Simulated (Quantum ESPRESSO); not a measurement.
# O K ELNES/XANES of ThSO (P4/nmm) from DFT, part 2 of 4

What does one-electron theory with a core hole give for the O K edge of ThSO (P4/nmm)?

Quantum ESPRESSO 7.5; X-ray absorption near-edge structure, plane-wave PAW PBEsol, one-electron final states by a Lanczos continued fraction.

So far. Step 2 (Ground state of the crystal): The mesh shows a gap of 0.86 eV, so the hole is first treated in a charged cell, without the excited electron. Step 3 (Spectrum without a core hole, O atom 5): Main maxima below 24 eV (height): 3.2 eV (1.46), 5.9 eV (2.19), 6.8 eV (2.16), 8.9 eV (1.20), 12.1 eV (1.04) and 19.7 eV (0.99). A K edge sees empty p states; the first features are O p mixed into the empty 5f states of Th, followed by its 6d bands.

**6. The atom with a core hole**

Level of this step: all-electron atom with a core hole and its PAW potential, PBEsol, scalar-relativistic (Quantum ESPRESSO).

The final state has one core electron fewer, so a PAW data set is made for an atom with that hole.

O.pbesol-n-kjpaw-1sch.ld1.in

```
&input
   title='O', zed=8., rel=1, iswitch=3, dft='PBESOL',
   config='1s1 2s2 2p5'
/
&inputp
   file_pseudopw='O.pbesol-n-kjpaw-1sch.UPF', author='',
   lpaw=.true.,
   pseudotype=3,
   lloc=-1,
   rcloc=1.1,
   which_augfun='PSQ',
   rmatch_augfun_nc=.true.,
   nlcc=.true.,
   new_core_ps=.true.,
   rcore=0.7,
   tm=.true.,
   zval=7,
   lgipaw_reconstruction=.true., use_paw_as_gipaw=.true.
/
4
2S  1  0  2.00  0.00  1.00  1.30  0.0
2S  1  0  0.00  1.00  1.00  1.30  0.0
2P  2  1  5.00  0.00  0.90  1.35  0.0
2P  2  1  0.00  0.05  0.90  1.35  0.0
```

Started as:

```bash
$ ld1.x < O.pbesol-n-kjpaw-1sch.ld1.in > O.pbesol-n-kjpaw-1sch.ld1.out
```

The program printed:

```text
     [... banner and references ...]
PAW data will be used for GIPAW calculation
     --------------------------- All-electron run ----------------------------

     O
     scalar relativistic calculation

     atomic number is  8.00
     dft =PBESOL   lsd =0 sic =0 latt =0  beta=0.20 tr2=1.0E-14
     Exchange-correlation= PBESOL
                           (   1   4  10   8   0   0   0)
     mesh =1095 r(mesh) =  99.04343 a.u. xmin = -7.00 dx = 0.01250
     1 Ry =  13.60569312 eV, c = 137.03599908

     n l     nl                  e(Ry)          e(Ha)          e(eV)
     1 0     1S 1( 1.00)       -42.0918       -21.0459      -572.6886
     2 0     2S 1( 2.00)        -1.9341        -0.9671       -26.3152
     2 1     2P 1( 5.00)        -0.8492        -0.4246       -11.5534

     final scf error:  7.9E-15 reached in  21 iterations

     Etot =    -110.333738 Ry,     -55.166869 Ha,   -1501.166979 eV

     Ekin =     109.962805 Ry,      54.981402 Ha,    1496.120178 eV
     Encl =    -271.267939 Ry,    -135.633970 Ha,   -3690.788338 eV
     Eh   =      64.057535 Ry,      32.028767 Ha,     871.547163 eV
     Exc  =     -13.086138 Ry,      -6.543069 Ha,    -178.045982 eV

     normalization and overlap integrals

     s(1S/1S) =  1.000000  <r> =   0.1927  <r2> =    0.0500  r(max) =   0.1266
     s(1S/2S) = -0.000242
     s(2S/2S) =  1.000000  <r> =   1.0681  <r2> =    1.3914  r(max) =   0.8151
     s(2P/2P) =  1.000000  <r> =   1.0976  <r2> =    1.6046  r(max) =   0.7104

     ------------------------ End of All-electron run ------------------------

     --------------------- Generating PAW atomic setup --------------------

      Generating local potential from pseudized AE potential:
      Matching radius rcloc =   1.1000

[...]
(   1   4  10   8   0   0   0)
     mesh =1095 r(mesh) =  99.04343 a.u. xmin = -7.00 dx = 0.01250
     1 Ry =  13.60569312 eV, c = 137.03599908

     n l     nl                  e(Ry)          e(Ha)          e(eV)
[...]
final scf error:  7.9E-15 reached in  21 iterations

     Etot =    -110.333738 Ry,     -55.166869 Ha,   -1501.166979 eV

     Ekin =     109.962805 Ry,      54.981402 Ha,    1496.120178 eV
     Encl =    -271.267939 Ry,    -135.633970 Ha,   -3690.788338 eV
     Eh   =      64.057535 Ry,      32.028767 Ha,     871.547163 eV
     Exc  =     -13.086138 Ry,      -6.543069 Ha,    -178.045982 eV

     normalization and overlap integrals

     s(1S/1S) =  1.000000  <r> =   0.1927  <r2> =    0.0500  r(max) =   0.1266
     s(1S/2S) = -0.000242
     s(2S/2S) =  1.000000  <r> =   1.0681  <r2> =    1.3914  r(max) =   0.8151
     s(2P/2P) =  1.000000  <r> =   1.0976  <r2> =    1.6046  r(max) =   0.7104

     ------------------------ End of All-electron run ------------------------

     ---------------------- Testing the pseudopotential ----------------------

     O
     scalar relativistic calculation

     atomic number is  8.00   valence charge is  7.00
     dft = SLA  PW   PSX  PSC   lsd =0 sic =0 latt =0  beta=0.20 tr2=1.0E-14
     mesh =1095 r(mesh) =  99.04343 xmin = -7.00 dx = 0.01250

     n l     nl             e AE (Ry)        e PS (Ry)    De AE-PS (Ry)
     1 0     2S   1( 2.00)       -1.93413       -1.93414        0.00000
     2 1     2P   1( 5.00)       -0.84916       -0.84916        0.00001

     eps = 4.7E-15  iter =  4

     Etot =    -110.333738 Ry,     -55.166869 Ha,   -1501.166979 eV
     Etotps =   -51.199817 Ry,     -25.599909 Ha,    -696.609003 eV

     Ekin =      48.281940 Ry,      24.140970 Ha,     656.909257 eV
     Encl =    -128.188770 Ry,     -64.094385 Ha,   -1744.097060 eV
     Ehrt =      41.793146 Ry,      20.896573 Ha,     568.624721 eV
     Ecxc =     -13.086134 Ry,      -6.543067 Ha,    -178.045921 eV
     (Ecc =      -0.074215 Ry,      -0.037107 Ha,      -1.009745 eV)

     ---------------------- End of pseudopotential test ----------------------
```

It took 0.67 s on 1 MPI rank of Arm Neoverse V2, shared host; peak memory 0.12 GiB.

Removing the core electron and adding it to the valence shell costs the free atom 532.9 eV.

**7. Supercell with FCH, O atom 5**

The holes are 5.6 Å apart. The excited electron is left out and a uniform background balances the charge.

scf.in

```
&control
   calculation='scf', prefix='x', pseudo_dir='../pp', outdir='tmp', tprnfor=.true.
/
&system
   ibrav=0, nat=12, ntyp=4, nbnd=52
   ecutwfc=88, ecutrho=490
   occupations='fixed'
   tot_charge=1
/
&electrons
   conv_thr=1.2e-07, electron_maxstep=120
   mixing_beta=0.5
/
ATOMIC_SPECIES
Th 1.0 Th.pbesol-spfn-kjpaw.UPF
S 1.0 S.pbesol-nl-kjpaw.UPF
O0 1.0 O.pbesol-n-kjpaw-1sch.UPF
O 1.0 O.pbesol-n-kjpaw.UPF
CELL_PARAMETERS angstrom
  -3.96300000 3.96300000 0.00000000
  -3.96300000 -3.96300000 0.00000000
  3.96300000 0.00000000 6.74600000
ATOMIC_POSITIONS crystal
Th   0.15000000 0.15000000 0.80000000
Th   0.65000000 0.65000000 0.80000000
Th   0.35000000 0.85000000 0.20000000
Th   0.85000000 0.35000000 0.20000000
S    0.92650000 0.92650000 0.35300000
S    0.42650000 0.42650000 0.35300000
S    0.57350000 0.07350000 0.64700000
S    0.07350000 0.57350000 0.64700000
O0   0.00000000 0.50000000 0.00000000
O    0.50000000 0.00000000 0.00000000
O    0.00000000 0.00000000 0.00000000
O    0.50000000 0.50000000 0.00000000
K_POINTS automatic
4 4 4 0 0 0
```

Started as:

```bash
$ OMP_NUM_THREADS=1 mpirun --oversubscribe --bind-to none -np 8 pw.x -nk 8 -in scf.in > scf.out
```

The program printed:

```text
     [... banner and references ...]
[banner, memory and clock lines left out]
using ibrav=0 with symmetry is DISCOURAGED, use correct ibrav instead

     G-vector sticks info

     bravais-lattice index     =            0
     lattice parameter (alat)  =      10.5910  a.u.
     unit-cell volume          =    1429.9507 (a.u.)^3
     number of atoms/cell      =           12
     number of atomic types    =            4
     number of electrons       =        96.00
     number of Kohn-Sham states=           52
     kinetic-energy cutoff     =      88.0000  Ry
     charge density cutoff     =     490.0000  Ry
     scf convergence threshold =      1.2E-07
     mixing beta               =       0.5000
     number of iterations used =            8  plain     mixing
     Exchange-correlation= SLA  PW   PSX  PSC
                           (   1   4  10   8   0   0   0)

     celldm(1)=  10.591024  celldm(2)=   0.000000  celldm(3)=   0.000000
     celldm(4)=   0.000000  celldm(5)=   0.000000  celldm(6)=   0.000000

     crystal axes: (cart. coord. in units of alat)
               a(1) = (  -0.707107   0.707107   0.000000 )
               a(2) = (  -0.707107  -0.707107   0.000000 )
               a(3) = (   0.707107   0.000000   1.203670 )

     reciprocal axes: (cart. coord. in units 2 pi/alat)
               b(1) = ( -0.707107  0.707107  0.415396 )
               b(2) = ( -0.707107 -0.707107  0.415396 )
               b(3) = (  0.000000  0.000000  0.830793 )

     PseudoPot. #1 for Th:     Pseudo is Projector augmented-wave + core cor, Zval = 12.0

     ../pp/S.pbesol-nl-kjpaw.UPF
     Pseudo is Projector augmented-wave + core cor, Zval =  6.0
     Shape of augmentation charge: PSQ
[...]
estimated scf accuracy    <       0.00000087 Ry

     iteration # 15     ecut=    88.00 Ry     beta= 0.50
     Davidson diagonalization with overlap
     ethr =  5.88E-10,  avg # of iterations =  5.2

     End of self-consistent calculation

          k = 0.0000 0.0000 0.0000 ( 19927 PWs)   bands (ev):

   -26.5047 -26.4130 -26.3984 -26.3984 -11.2235  -7.6304  -7.5066  -6.1015
    -4.7605  -4.6208  -4.6208  -4.5755  -4.3855  -4.3855  -4.0724  -4.0112
    -4.0112  -3.2348  -2.4258  -2.1160   0.9809   1.0636   1.0679   1.0679
     4.1319   4.1319   4.1820   7.3278   7.3278   7.4898   8.2165   8.2165
     8.4322   8.8178   9.2195   9.2663   9.2663   9.4063   9.5824  10.5324
    10.5324  11.1150  11.1150  11.2330  11.2941  12.1937  12.1937  12.3112
    13.2883  14.5679  15.0744  15.1736

     [... bands of 12 further k-points ...]

     highest occupied, lowest unoccupied level (ev):    12.3112   13.2883

!    total energy              =   -4250.40507954 Ry
     total all-electron energy =   -215283.045028 Ry
     estimated scf accuracy    <       0.00000003 Ry

     The total energy is the sum of the following terms:
     one-electron contribution =     -57.18982847 Ry
     hartree contribution      =      98.89521097 Ry
     xc contribution           =    -433.01544560 Ry
     ewald contribution        =    -450.75373464 Ry
     one-center paw contrib.   =   -3408.34128180 Ry

     convergence has been achieved in  15 iterations

     Forces acting on atoms (cartesian axes, Ry/au):

     atom    1 type  1   force =     0.00000000    0.07416908   -0.04056994
     atom    2 type  1   force =    -0.00000000   -0.07416908   -0.04056994
     atom    3 type  1   force =    -0.07416908   -0.00000000    0.04056994
[...]
atom   11 type  4   force =     0.00000000    0.00000000    0.00000000
     atom   12 type  4   force =     0.00000000    0.00000000    0.00000000

     Total force =     0.170272     Total SCF correction =     0.000333

     XML data file, charge density, pseudopotentials, collected wavefunctions
```

It took 2.1 min on 8 MPI ranks; peak memory 0.66 GiB; 17 min of CPU time.

Energy with the hole: -2929075.045 eV, cores included.

(Part 2 of 4 ends here.)

[Banner, clock and machine lines of the logs are left out without a mark of their own.]

[Logs are printed without paths, hosts, clocks, repeated set-up lines and the standing remarks that a program may print on its own settings, such as how far it seeks lower states.]

[Hosts, paths, dates, database ids (printed as entryN), source tags and the programs' standing remarks are cut or masked in the printed files.]

[Lists of maxima count a maximum above −3 eV only where it reaches 4 % of the highest in the window and stands out from its surroundings by 2 % of it (1.5 % where it reaches 55 %); shoulders and weaker maxima are passed over, and of the rest the first, up to two pre-edge ones and the few strongest are named.]
